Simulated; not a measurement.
Entries from a set of simulations; values are calculated unless marked as measured.

**Generalised stacking fault on (110) of a KCl-RbCl solid solution (80 atoms): cost and accuracy of settings**

The cell holds 80 atoms: 13 Rb, 40 Cl and 27 K. Cell: a = 7.339 Å, b = 10.379 Å, c = 26.137 Å, α = 90.0°, β = 85.3°, γ = 90.0°. It derives from KCl and RbCl. CsCl-type KCl (a = 3.6697 A), cell with z along [110], 2 x 2 x 5 periods; the third cell vector is tilted by 0.583 of [001] and lengthened by 0.1 A, so the cell holds one fault; displaced by a Gaussian of 0.01 A; 13 of 40 K sites given to Rb at random (lattice constant by Vegard's rule between KCl and RbCl). The structure's axis is c.

- method: Kohn-Sham DFT, PBE, PAW (set soft_2), plane waves (and 2 further levels or steps)
- program: unnamed code
- settings of one run: cutoff 420 eV, 2×1×1 k-mesh, Gaussian occupations, smearing width 0.05 eV
- cost: 4 runs, 18 min in all on 4 threads of Arm Neoverse N1, shared host (the runs of this entry)
- notes: At 80 atoms the run with support functions medium takes roughly 2.3 times the time of plane waves (whose run also made extra analyses, so the like-for-like ratio is larger), in 17 SCF cycles against 7. The geometry was built by rule, was displaced at random and isn’t relaxed at this level: its force components are 0.25 eV/Å r.m.s. The host structure and its lattice constant were typed by rule, without a check against the phase diagram.
- free energy per atom: -1591.5034 eV/atom
- density: 3 g/cm³
- pressure: 5.433 GPa
- r.m.s. force component: 0.2531 eV/Å
- spacing of highest filled and lowest empty level: 5.515 eV
- wall time of the 4 DFT runs: 18 min

No finished run tests a higher cutoff or a denser k-mesh on its own, so convergence there is open. Of the numerical variants, support functions medium (0.11 %) stays within 1 % of the reference; Γ point alone (2.9 %) lies over 1 %. The change to dispersion D3(BJ) moves the forces by 1.5 meV/Å r.m.s. (0.60 %).

[Hosts, paths, dates, database ids (printed as entryN), source tags and the programs' standing remarks are cut or masked in the printed files.]
